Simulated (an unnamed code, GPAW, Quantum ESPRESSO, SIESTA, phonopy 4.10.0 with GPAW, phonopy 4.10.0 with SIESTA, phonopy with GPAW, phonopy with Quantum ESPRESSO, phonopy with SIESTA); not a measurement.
# KNbS3 (Pm-3m): modes at Γ in several programs, part 2 of 3

Aim: the zone-centre modes of KNbS3 (Pm-3m) from the forces on displaced atoms, in more than one program.

Quantum ESPRESSO 7.5; DFT LDA, plane waves, GBRV ultrasoft pseudopotentials (first level; the others are named where they enter).

So far, highest optical zone-centre mode (no LO-TO term) (cm⁻¹): step 5 (from forces to phonons, Quantum ESPRESSO LDA (own cell)) 353.

The structure was built from a prototype and need not be the compound's stable phase.

### 7. Displaced cells, GPAW LDA (own cell)

Level of this step: DFT LDA, scalar-relativistic, plane waves, GPAW PAW setups (GPAW).

Contents of forces.py:

```python
import os
import numpy as np
from ase.io import read, write
from gpaw import GPAW, PW, FermiDirac
from glob import glob
from ase.parallel import parprint, world

def calculator(label):
    return GPAW(mode=PW(500), xc='LDA', kpts={'size': (8, 8, 8), 'gamma': True}, occupations=FermiDirac(0.1),
                convergence={'forces': 1e-4, 'density': 1e-7}, maxiter=200, txt=label + '.txt')

forces = []
for name in sorted(glob('POSCAR-*')):
    atoms = read(name, format='vasp')
    atoms.calc = calculator(name.replace('POSCAR', 'disp'))
    forces.append(atoms.get_forces())
    parprint(name, 'energy', round(atoms.get_potential_energy(), 6), 'eV  largest force', round(float(abs(forces[-1]).max()), 5), 'eV/A', flush=True)
if world.rank == 0:
    np.save('forces.npy', np.array(forces))
```

Contents of POSCAR:

```
K  Nb S 
 1.0000000000000000
     4.7690945999999981    0.0000000000000000    0.0000000000000000
     0.0000000000000000    4.7690945999999981    0.0000000000000000
     0.0000000000000000    0.0000000000000000    4.7690945999999981
 K   Nb  S  
   1   1   3
Direct
  0.0000000000000000  0.0000000000000000  0.0000000000000000
  0.5000000000000000  0.5000000000000000  0.5000000000000000
  0.5000000000000000  0.5000000000000000  0.0000000000000000
  0.5000000000000000  0.0000000000000000  0.5000000000000000
  0.0000000000000000  0.5000000000000000  0.5000000000000000
```

Contents of displace.py:

```python
import phonopy
from phonopy.interface.calculator import read_crystal_structure, write_supercells_with_displacements

cell, info = read_crystal_structure('POSCAR', interface_mode='vasp')
ph = phonopy.Phonopy(cell, supercell_matrix=[1, 1, 1], primitive_matrix='P')
ph.generate_displacements(distance=0.02)
write_supercells_with_displacements('vasp', ph.supercell, ph.supercells_with_displacements)
ph.save('phonopy_disp.yaml')
print(len(ph.supercells_with_displacements), 'displaced supercells of', len(ph.supercell), 'atoms')
```

On the command line:

```
$ python displace.py
$ mpirun -n 4 gpaw python forces.py
```

The program printed:

```text
POSCAR-001 energy -31.97028 eV  largest force 0.02077 eV/A
POSCAR-002 energy -31.969907 eV  largest force 0.09773 eV/A
POSCAR-003 energy -31.969101 eV  largest force 0.16548 eV/A
```

Hardware: 4 MPI ranks of Arm Neoverse V2, shared host.

Numbers from this step:

- net force left over, by displaced cell: 2.00e-5, 2.00e-5, 1.00e-5 eV/Å

The largest force components lie between 0.021 and 0.17 eV/Å.

### 8. From forces to phonons, GPAW LDA (own cell)

Contents of phonons.py:

```python
import numpy as np
import phonopy

ph = phonopy.load('phonopy_disp.yaml', produce_fc=False, is_nac=False)
f = np.load('forces.npy')
ph.forces = f - f.mean(axis=1, keepdims=True)
ph.produce_force_constants()
ph.symmetrize_force_constants()
ph.run_qpoints([[0, 0, 0]])
print('THz', np.round(ph.qpoints.frequencies[0], 3))
ph.set_irreps([0, 0, 0], degeneracy_tolerance=0.05)
ph.show_irreps()
```

On the command line:

```
$ python phonons.py
```

The program printed:

```text
THz [-0.    -0.     0.     2.356  2.356  2.356  3.463  3.463  3.463  3.734
  3.734  3.734 10.476 10.476 10.476]

-------------------------------
  Irreducible representations
-------------------------------
q-point: [0. 0. 0.]
Point group: m-3m
Point group at q-point: m-3m

Original rotation matrices:

     1         2         3         4         5         6
 --------  --------  --------  --------  --------  --------
  1  0  0  -1  0  0   0 -1  0   0  1  0  -1  0  0   1  0  0
  0  1  0   0 -1  0   1  0  0  -1  0  0   0 -1  0   0  1  0
  0  0  1   0  0 -1   0  0  1   0  0 -1   0  0  1   0  0 -1

     7         8         9        10        11        12
 --------  --------  --------  --------  --------  --------
  0  1  0   0 -1  0   1  0  0  -1  0  0   0 -1  0   0  1  0
 -1  0  0   1  0  0   0 -1  0   0  1  0  -1  0  0   1  0  0
  0  0  1   0  0 -1   0  0 -1   0  0  1   0  0 -1   0  0  1

    13        14        15        16        17        18
 --------  --------  --------  --------  --------  --------
 -1  0  0   1  0  0   0  1  0   0 -1  0   0  0  1   0  0 -1
  0  1  0   0 -1  0   1  0  0  -1  0  0   1  0  0  -1  0  0
  0  0 -1   0  0  1   0  0 -1   0  0  1   0  1  0   0 -1  0

    19        20        21        22        23        24
 --------  --------  --------  --------  --------  --------
  0  0  1   0  0 -1   0  0  1   0  0 -1   0  0  1   0  0 -1
  0 -1  0   0  1  0  -1  0  0   1  0  0   0  1  0   0 -1  0
  1  0  0  -1  0  0   0 -1  0   0  1  0  -1  0  0   1  0  0

    25        26        27        28        29        30
 --------  --------  --------  --------  --------  --------
  0  0 -1   0  0  1   0  0 -1   0  0  1   0  0 -1   0  0  1
  1  0  0  -1  0  0   0 -1  0   0  1  0  -1  0  0   1  0  0
  0 -1  0   0  1  0  -1  0  0   1  0  0   0  1  0   0 -1  0

    31        32        33        34        35        36
 --------  --------  --------  --------  --------  --------
  0  0 -1   0  0  1   0  1  0   0 -1  0   1  0  0  -1  0  0
[...]
37        38        39        40        41        42
 --------  --------  --------  --------  --------  --------
[...]
43        44        45        46        47        48
 --------  --------  --------  --------  --------  --------
[...]
Transformation matrix:

 1.000  0.000  0.000
 0.000  1.000  0.000
 0.000  0.000  1.000

Rotation matrices after transformation matrix:

     E         i        C4        S4       C4^2       sgh
 --------  --------  --------  --------  --------  --------
[...]
C4        S4       C4^2       sgh       C2        sgd
 --------  --------  --------  --------  --------  --------
[...]
C4^2       sgh       C2        sgd       C3        S6
 --------  --------  --------  --------  --------  --------
[...]
C2        sgd       C3        S6        C4        S4
 --------  --------  --------  --------  --------  --------
[...]
C3        S6        C2        sgd       C3        S6
 --------  --------  --------  --------  --------  --------
[...]
C4        S4        C3        S6        C4        S4
 --------  --------  --------  --------  --------  --------
[...]
0  1  0   0 -1  0   0  0  1   0  0 -1   0  0  1   0  0 -1
  1  0  0  -1  0  0   1  0  0  -1  0  0   0 -1  0   0  1  0

    C3        S6        C2        sgd       C3        S6
 --------  --------  --------  --------  --------  --------
  0 -1  0   0  1  0  -1  0  0   1  0  0   0 -1  0   0  1  0
  0  0  1   0  0 -1   0  0  1   0  0 -1   0  0 -1   0  0  1
 -1  0  0   1  0  0   0  1  0   0 -1  0   1  0  0  -1  0  0

    C2        sgd       C3        S6        C4        S4
 --------  --------  --------  --------  --------  --------
 -1  0  0   1  0  0   0  1  0   0 -1  0   1  0  0  -1  0  0
  0  0 -1   0  0  1   0  0 -1   0  0  1   0  0 -1   0  0  1
  0 -1  0   0  1  0  -1  0  0   1  0  0   0  1  0   0 -1  0

Character table:

  1 (  -0.000): T1u
    ( 3,   0.0) ( 3, 180.0) ( 1,   0.0) ( 1, 180.0) ( 1, 180.0) ( 1,   0.0)
    ( 1,   0.0) ( 1, 180.0) ( 1, 180.0) ( 1,   0.0) ( 1, 180.0) ( 1,   0.0)
    ( 1, 180.0) ( 1,   0.0) ( 1, 180.0) ( 1,   0.0) ( 0,   0.0) ( 0,   0.0)
    ( 1, 180.0) ( 1,   0.0) ( 0,   0.0) ( 0,   0.0) ( 1,   0.0) ( 1, 180.0)
    ( 0,   0.0) ( 0,   0.0) ( 1, 180.0) ( 1,   0.0) ( 0,   0.0) ( 0,   0.0)
    ( 1,   0.0) ( 1, 180.0) ( 0,   0.0) ( 0,   0.0) ( 1,   0.0) ( 1, 180.0)
    ( 0,   0.0) ( 0,   0.0) ( 1, 180.0) ( 1,   0.0) ( 0,   0.0) ( 0,   0.0)
    ( 1, 180.0) ( 1,   0.0) ( 0,   0.0) ( 0,   0.0) ( 1,   0.0) ( 1, 180.0)

  4 (   2.356): T1u
    ( 3,   0.0) ( 3, 180.0) ( 1,   0.0) ( 1, 180.0) ( 1, 180.0) ( 1,   0.0)
    ( 1,   0.0) ( 1, 180.0) ( 1, 180.0) ( 1,   0.0) ( 1, 180.0) ( 1,   0.0)
    ( 1, 180.0) ( 1,   0.0) ( 1, 180.0) ( 1,   0.0) ( 0,   0.0) ( 0,   0.0)
    ( 1, 180.0) ( 1,   0.0) ( 0,   0.0) ( 0,   0.0) ( 1,   0.0) ( 1, 180.0)
    ( 0,   0.0) ( 0,   0.0) ( 1, 180.0) ( 1,   0.0) ( 0,   0.0) ( 0,   0.0)
    ( 1,   0.0) ( 1, 180.0) ( 0,   0.0) ( 0,   0.0) ( 1,   0.0) ( 1, 180.0)
    ( 0,   0.0) ( 0,   0.0) ( 1, 180.0) ( 1,   0.0) ( 0,   0.0) ( 0,   0.0)
    ( 1, 180.0) ( 1,   0.0) ( 0,   0.0) ( 0,   0.0) ( 1,   0.0) ( 1, 180.0)

  7 (   3.463): T1u
[...]
10 (   3.734): T2u
[...]
13 (  10.476): T1u
    ( 3,   0.0) ( 3, 180.0) ( 1,   0.0) ( 1, 180.0) ( 1, 180.0) ( 1,   0.0)
    ( 1,   0.0) ( 1, 180.0) ( 1, 180.0) ( 1,   0.0) ( 1, 180.0) ( 1,   0.0)
    ( 1, 180.0) ( 1,   0.0) ( 1, 180.0) ( 1,   0.0) ( 0,   0.0) ( 0,   0.0)
    ( 1, 180.0) ( 1,   0.0) ( 0,   0.0) ( 0,   0.0) ( 1,   0.0) ( 1, 180.0)
    ( 0,   0.0) ( 0,   0.0) ( 1, 180.0) ( 1,   0.0) ( 0,   0.0) ( 0,   0.0)
    ( 1,   0.0) ( 1, 180.0) ( 0,   0.0) ( 0,   0.0) ( 1,   0.0) ( 1, 180.0)
    ( 0,   0.0) ( 0,   0.0) ( 1, 180.0) ( 1,   0.0) ( 0,   0.0) ( 0,   0.0)
    ( 1, 180.0) ( 1,   0.0) ( 0,   0.0) ( 0,   0.0) ( 1,   0.0) ( 1, 180.0)
```

Numbers from this step:

- highest optical zone-centre mode (no LO-TO term): 349.4 cm⁻¹
- lowest optical zone-centre mode: 78.6 cm⁻¹

No LO-TO term; unit eigenvectors of the mass-weighted matrix. Modes at Γ, with each element's share of the kinetic energy:

```
mode  frequency (cm⁻¹)  symmetry  K %  Nb %  S %
   1               0.0       T1u   17    41   42
   2               0.0       T1u   17    41   42
   3               0.0       T1u   17    41   42
   4              78.6       T1u   54    41    6
   5              78.6       T1u   54    41    6
   6              78.6       T1u   54    41    6
   7             115.5       T1u   29    14   57
   8             115.5       T1u   29    14   57
   9             115.5       T1u   29    14   57
  10             124.5       T2u    0     0  100
  11             124.5       T2u    0     0  100
  12             124.5       T2u    0     0  100
  13             349.4       T1u    0     5   95
  14             349.4       T1u    0     5   95
  15             349.4       T1u    0     5   95
```

The highest optical mode goes from 353 cm⁻¹ in the first level to 349 cm⁻¹, in a cell 0.4 % smaller.

### 9. Side by side: Quantum ESPRESSO LDA GBRV ultrasoft 40 (own cell) and GPAW LDA 500 (own cell)

Both runs label their modes, so like is set beside like.

Numbers from this step:

```yaml
root_mean_square_difference: 2.27 cm⁻¹
largest_difference: 3.91 cm⁻¹
```

Optical modes, paired by symmetry label. Frequencies side by side, by row:

```
q (reciprocal lattice)  mode  Quantum ESPRESSO LDA GBRV ultrasoft 40 (own cell) (cm⁻¹)  GPAW LDA 500 (own cell) (cm⁻¹)
                 0 0 0     4                                                     79.82                            78.6
                 0 0 0     5                                                     79.82                            78.6
                 0 0 0     6                                                     79.82                            78.6
                 0 0 0     7                                                       117                           115.5
                 0 0 0     8                                                       117                           115.5
                 0 0 0     9                                                       117                           115.5
                 0 0 0    10                                                     123.4                           124.5
                 0 0 0    11                                                     123.4                           124.5
                 0 0 0    12                                                     123.4                           124.5
                 0 0 0    13                                                     353.4                           349.4
                 0 0 0    14                                                     353.4                           349.4
                 0 0 0    15                                                     353.4                           349.4
```

The largest difference on the solved modes is 3.9 cm⁻¹, 1.1 % of the first level's highest frequency, on a mode that goes from 353 to 349 cm⁻¹.

### 10. The level's own cell, SIESTA LDA SZP

A level has its own equilibrium cell, which is sought here; levels that aren't relaxed below take the first one's cell. Strictly confined atomic orbitals (SZP) keep the basis small; forces then carry an error of the basis and a ripple from the real-space grid.

This step: DFT LDA, numerical atomic orbitals (SZP), PseudoDojo norm-conserving pseudopotentials converted to PSML (SIESTA 5.4.2).

Contents of relax.py:

```python
import os
import numpy as np
from ase.io import read, write
from ase.units import Rydberg
from ase.calculators.siesta import Siesta
from ase.calculators.siesta.parameters import Species
from ase.constraints import FixSymmetry
from ase.optimize import BFGS
from ase.filters import FrechetCellFilter

def calculator(label):
    return Siesta(label='siesta', directory=label, command='mpirun -n 4 siesta < PREFIX.fdf > PREFIX.out', xc='PW92', basis_set='SZP',
                  energy_shift=0.005 * Rydberg, mesh_cutoff=800 * Rydberg, spin='non-polarized', pseudo_path=os.path.abspath('pseudo'), symlink_pseudos=True,
                  species=[Species(symbol=e, basis_set='SZP', pseudopotential=e + '.psml') for e in ['K', 'Nb', 'S']],
                  fdf_arguments={'kgrid.MonkhorstPack': ['8 0 0 0.0', '0 8 0 0.0', '0 0 8 0.0'], 'SCF.DM.Tolerance': 1e-6, 'MaxSCFIterations': 200, 'SCF.MustConverge': True,
                                 'ElectronicTemperature': '0.1 eV', 'SCF.Mixer.Weight': 0.2, 'SCF.Mixer.History': 8, 'Diag.ParallelOverK': True,
                                 'Grid.CellSampling': ['0.5 0.5 0.0', '0.5 0.0 0.5', '0.0 0.5 0.5']})

atoms = read('POSCAR')
atoms.set_constraint(FixSymmetry(atoms, symprec=1e-3))
atoms.calc = calculator('relax')
opt = BFGS(FrechetCellFilter(atoms), trajectory='relax.traj')
if not opt.run(fmax=0.002, steps=80):
    raise RuntimeError('relaxation not converged')
print('cell', atoms.cell.cellpar().round(4), 'volume per atom', round(atoms.get_volume() / len(atoms), 4))
```

Contents of POSCAR:

```
K  Nb S 
 1.0000000000000000
     4.7751859999999979    0.0000000000000000    0.0000000000000000
     0.0000000000000000    4.7751859999999979    0.0000000000000000
     0.0000000000000000    0.0000000000000000    4.7751859999999979
 K   Nb  S  
   1   1   3
Direct
  0.0000000000000000  0.0000000000000000  0.0000000000000000
  0.5000000000000000  0.5000000000000000  0.5000000000000000
  0.5000000000000000  0.5000000000000000  0.0000000000000000
  0.5000000000000000  0.0000000000000000  0.5000000000000000
  0.0000000000000000  0.5000000000000000  0.5000000000000000
```

On the command line:

```
$ python relax.py
```

The program printed:

```text
[clock times left out]
Step          Energy          fmax
BFGS:    0    -3415.745062        0.279648
BFGS:    1    -3415.748225        0.249209
BFGS:    2    -3415.760498        0.003655
BFGS:    3    -3415.760500        0.000407
cell [ 4.8108  4.8108  4.8108 90.     90.     90.    ] volume per atom 22.2685
```

Hardware: 4 MPI ranks.

Step by step:

```
step  energy less that of the first step (eV)  volume (Å³)
   1                                   0.0000       108.89
   2                                  -0.0032       109.15
   3                                  -0.0154       111.31
   4                                  -0.0154       111.34
```

```
conventional cell, symmetrised  before  after  change
                         a (Å)   4.775  4.811  +0.7 %
                         b (Å)   4.775  4.811  +0.7 %
                         c (Å)   4.775  4.811  +0.7 %
              volume (Å³/atom)   21.78  22.27  +2.3 %
```

Final coordinates:

```
CELL_PARAMETERS angstrom
4.81084 0.00000 0.00000
0.00000 4.81084 0.00000
0.00000 0.00000 4.81084
ATOMIC_POSITIONS crystal
K 0.00000 0.00000 0.00000
Nb 0.50000 0.50000 0.50000
S 0.50000 0.50000 0.00000
S 0.50000 0.00000 0.50000
S 0.00000 0.50000 0.50000
```

Numbers from this step:

| Item | Value |
| --- | --- |
| volume per atom | 22.27 Å³ |

Its volume is 2.3 % above that of the first level.

### 11. Displaced cells, SIESTA LDA SZP (own cell)

Contents of forces.py:

```python
import os
import numpy as np
from ase.io import read, write
from ase.units import Rydberg
from ase.calculators.siesta import Siesta
from ase.calculators.siesta.parameters import Species
from glob import glob

def calculator(label):
    return Siesta(label='siesta', directory=label, command='mpirun -n 4 siesta < PREFIX.fdf > PREFIX.out', xc='PW92', basis_set='SZP',
                  energy_shift=0.005 * Rydberg, mesh_cutoff=800 * Rydberg, spin='non-polarized', pseudo_path=os.path.abspath('pseudo'), symlink_pseudos=True,
                  species=[Species(symbol=e, basis_set='SZP', pseudopotential=e + '.psml') for e in ['K', 'Nb', 'S']],
                  fdf_arguments={'kgrid.MonkhorstPack': ['8 0 0 0.0', '0 8 0 0.0', '0 0 8 0.0'], 'SCF.DM.Tolerance': 1e-6, 'MaxSCFIterations': 200, 'SCF.MustConverge': True,
                                 'ElectronicTemperature': '0.1 eV', 'SCF.Mixer.Weight': 0.2, 'SCF.Mixer.History': 8, 'Diag.ParallelOverK': True,
                                 'Grid.CellSampling': ['0.5 0.5 0.0', '0.5 0.0 0.5', '0.0 0.5 0.5']})

forces = []
for name in sorted(glob('POSCAR-*')):
    atoms = read(name, format='vasp')
    atoms.calc = calculator(name.replace('POSCAR', 'disp'))
    forces.append(atoms.get_forces())
    print(name, 'energy', round(atoms.get_potential_energy(), 6), 'eV  largest force', round(float(abs(forces[-1]).max()), 5), 'eV/A', flush=True)
np.save('forces.npy', np.array(forces))
```

Contents of POSCAR:

```
K  Nb S 
 1.0000000000000000
     4.8108350999999976    0.0000000000000000    0.0000000000000000
     0.0000000000000000    4.8108350999999976    0.0000000000000000
     0.0000000000000000    0.0000000000000000    4.8108350999999976
 K   Nb  S  
   1   1   3
Direct
  0.0000000000000000  0.0000000000000000  0.0000000000000000
  0.5000000000000000  0.5000000000000000  0.5000000000000000
  0.5000000000000000  0.5000000000000000  0.0000000000000000
  0.5000000000000000  0.0000000000000000  0.5000000000000000
  0.0000000000000000  0.5000000000000000  0.5000000000000000
```

displace.py is that of step 7.

On the command line:

```
$ python displace.py
$ python forces.py
```

The program printed:

```text
POSCAR-001 energy -3415.669763 eV  largest force 0.02392 eV/A
POSCAR-002 energy -3415.669116 eV  largest force 0.14689 eV/A
POSCAR-003 energy -3415.66838 eV  largest force 0.20104 eV/A
```

Worked out from the results:

- net force left over, by displaced cell: 0, 1.40e-4, 2.00e-5 eV/Å

The largest force components lie between 0.024 and 0.20 eV/Å.

### 12. From forces to phonons, SIESTA LDA SZP (own cell)

phonons.py is that of step 8.

On the command line:

```
$ python phonons.py
```

The program printed:

```text
THz [-0.    -0.     0.     2.265  2.265  2.265  3.667  3.667  3.667  3.952
  3.952  3.952 11.436 11.436 11.436]

-------------------------------
  Irreducible representations
-------------------------------
q-point: [0. 0. 0.]
Point group: m-3m
Point group at q-point: m-3m

Original rotation matrices:

     1         2         3         4         5         6
 --------  --------  --------  --------  --------  --------
  1  0  0  -1  0  0   0 -1  0   0  1  0  -1  0  0   1  0  0
  0  1  0   0 -1  0   1  0  0  -1  0  0   0 -1  0   0  1  0
  0  0  1   0  0 -1   0  0  1   0  0 -1   0  0  1   0  0 -1

     7         8         9        10        11        12
 --------  --------  --------  --------  --------  --------
[...]
13        14        15        16        17        18
 --------  --------  --------  --------  --------  --------
[...]
37        38        39        40        41        42
[...]
43        44        45        46        47        48
[...]
Transformation matrix:

 1.000  0.000  0.000
 0.000  1.000  0.000
[...]
C2        sgd       C3        S6        C4        S4
[...]
C3        S6        C2        sgd       C3        S6
[...]
C4        S4        C3        S6        C4        S4
[...]
C3        S6        C2        sgd       C3        S6
 --------  --------  --------  --------  --------  --------
[...]
C2        sgd       C3        S6        C4        S4
 --------  --------  --------  --------  --------  --------
[...]
0  0 -1   0  0  1   0  0 -1   0  0  1   0  0 -1   0  0  1
  0 -1  0   0  1  0  -1  0  0   1  0  0   0  1  0   0 -1  0

Character table:

  1 (  -0.000): T1u
    ( 3,   0.0) ( 3, 180.0) ( 1,   0.0) ( 1, 180.0) ( 1, 180.0) ( 1,   0.0)
    ( 1,   0.0) ( 1, 180.0) ( 1, 180.0) ( 1,   0.0) ( 1, 180.0) ( 1,   0.0)
    ( 1, 180.0) ( 1,   0.0) ( 1, 180.0) ( 1,   0.0) ( 0,   0.0) ( 0,   0.0)
[...]
4 (   2.265): T1u
[...]
7 (   3.667): T2u
[...]
10 (   3.952): T1u
[...]
13 (  11.436): T1u
[...]
( 0,   0.0) ( 0,   0.0) ( 1, 180.0) ( 1,   0.0) ( 0,   0.0) ( 0,   0.0)
    ( 1, 180.0) ( 1,   0.0) ( 0,   0.0) ( 0,   0.0) ( 1,   0.0) ( 1, 180.0)
```

Worked out from the results:

```
highest optical zone-centre mode (no LO-TO term) : 381.4 cm⁻¹
lowest optical zone-centre mode                  : 75.55 cm⁻¹
```

No LO-TO term; unit eigenvectors of the mass-weighted matrix. Modes at Γ, with each element's share of the kinetic energy:

```
mode  frequency (cm⁻¹)  symmetry  K %  Nb %  S %
   1               0.0       T1u   17    41   42
   2               0.0       T1u   17    41   42
   3               0.0       T1u   17    41   42
   4              75.5       T1u   52    40    8
   5              75.5       T1u   52    40    8
   6              75.5       T1u   52    40    8
   7             122.3       T2u    0     0  100
   8             122.3       T2u    0     0  100
   9             122.3       T2u    0     0  100
  10             131.8       T1u   31    12   57
  11             131.8       T1u   31    12   57
  12             131.8       T1u   31    12   57
  13             381.4       T1u    0     7   93
  14             381.4       T1u    0     7   93
  15             381.4       T1u    0     7   93
```

The highest optical mode goes from 353 cm⁻¹ in the first level to 381 cm⁻¹, in a cell 2.3 % larger.

[end of part 2 of 3]

[Host names and launcher messages were left out of these logs when they were recorded.]

[Logs are printed without paths, hosts, clocks, repeated set-up lines and the standing remarks that a program may print on its own settings, such as how far it seeks lower states.]

[Hosts, paths, dates, database ids (printed as entryN), source tags and the programs' standing remarks are cut or masked in the printed files.]
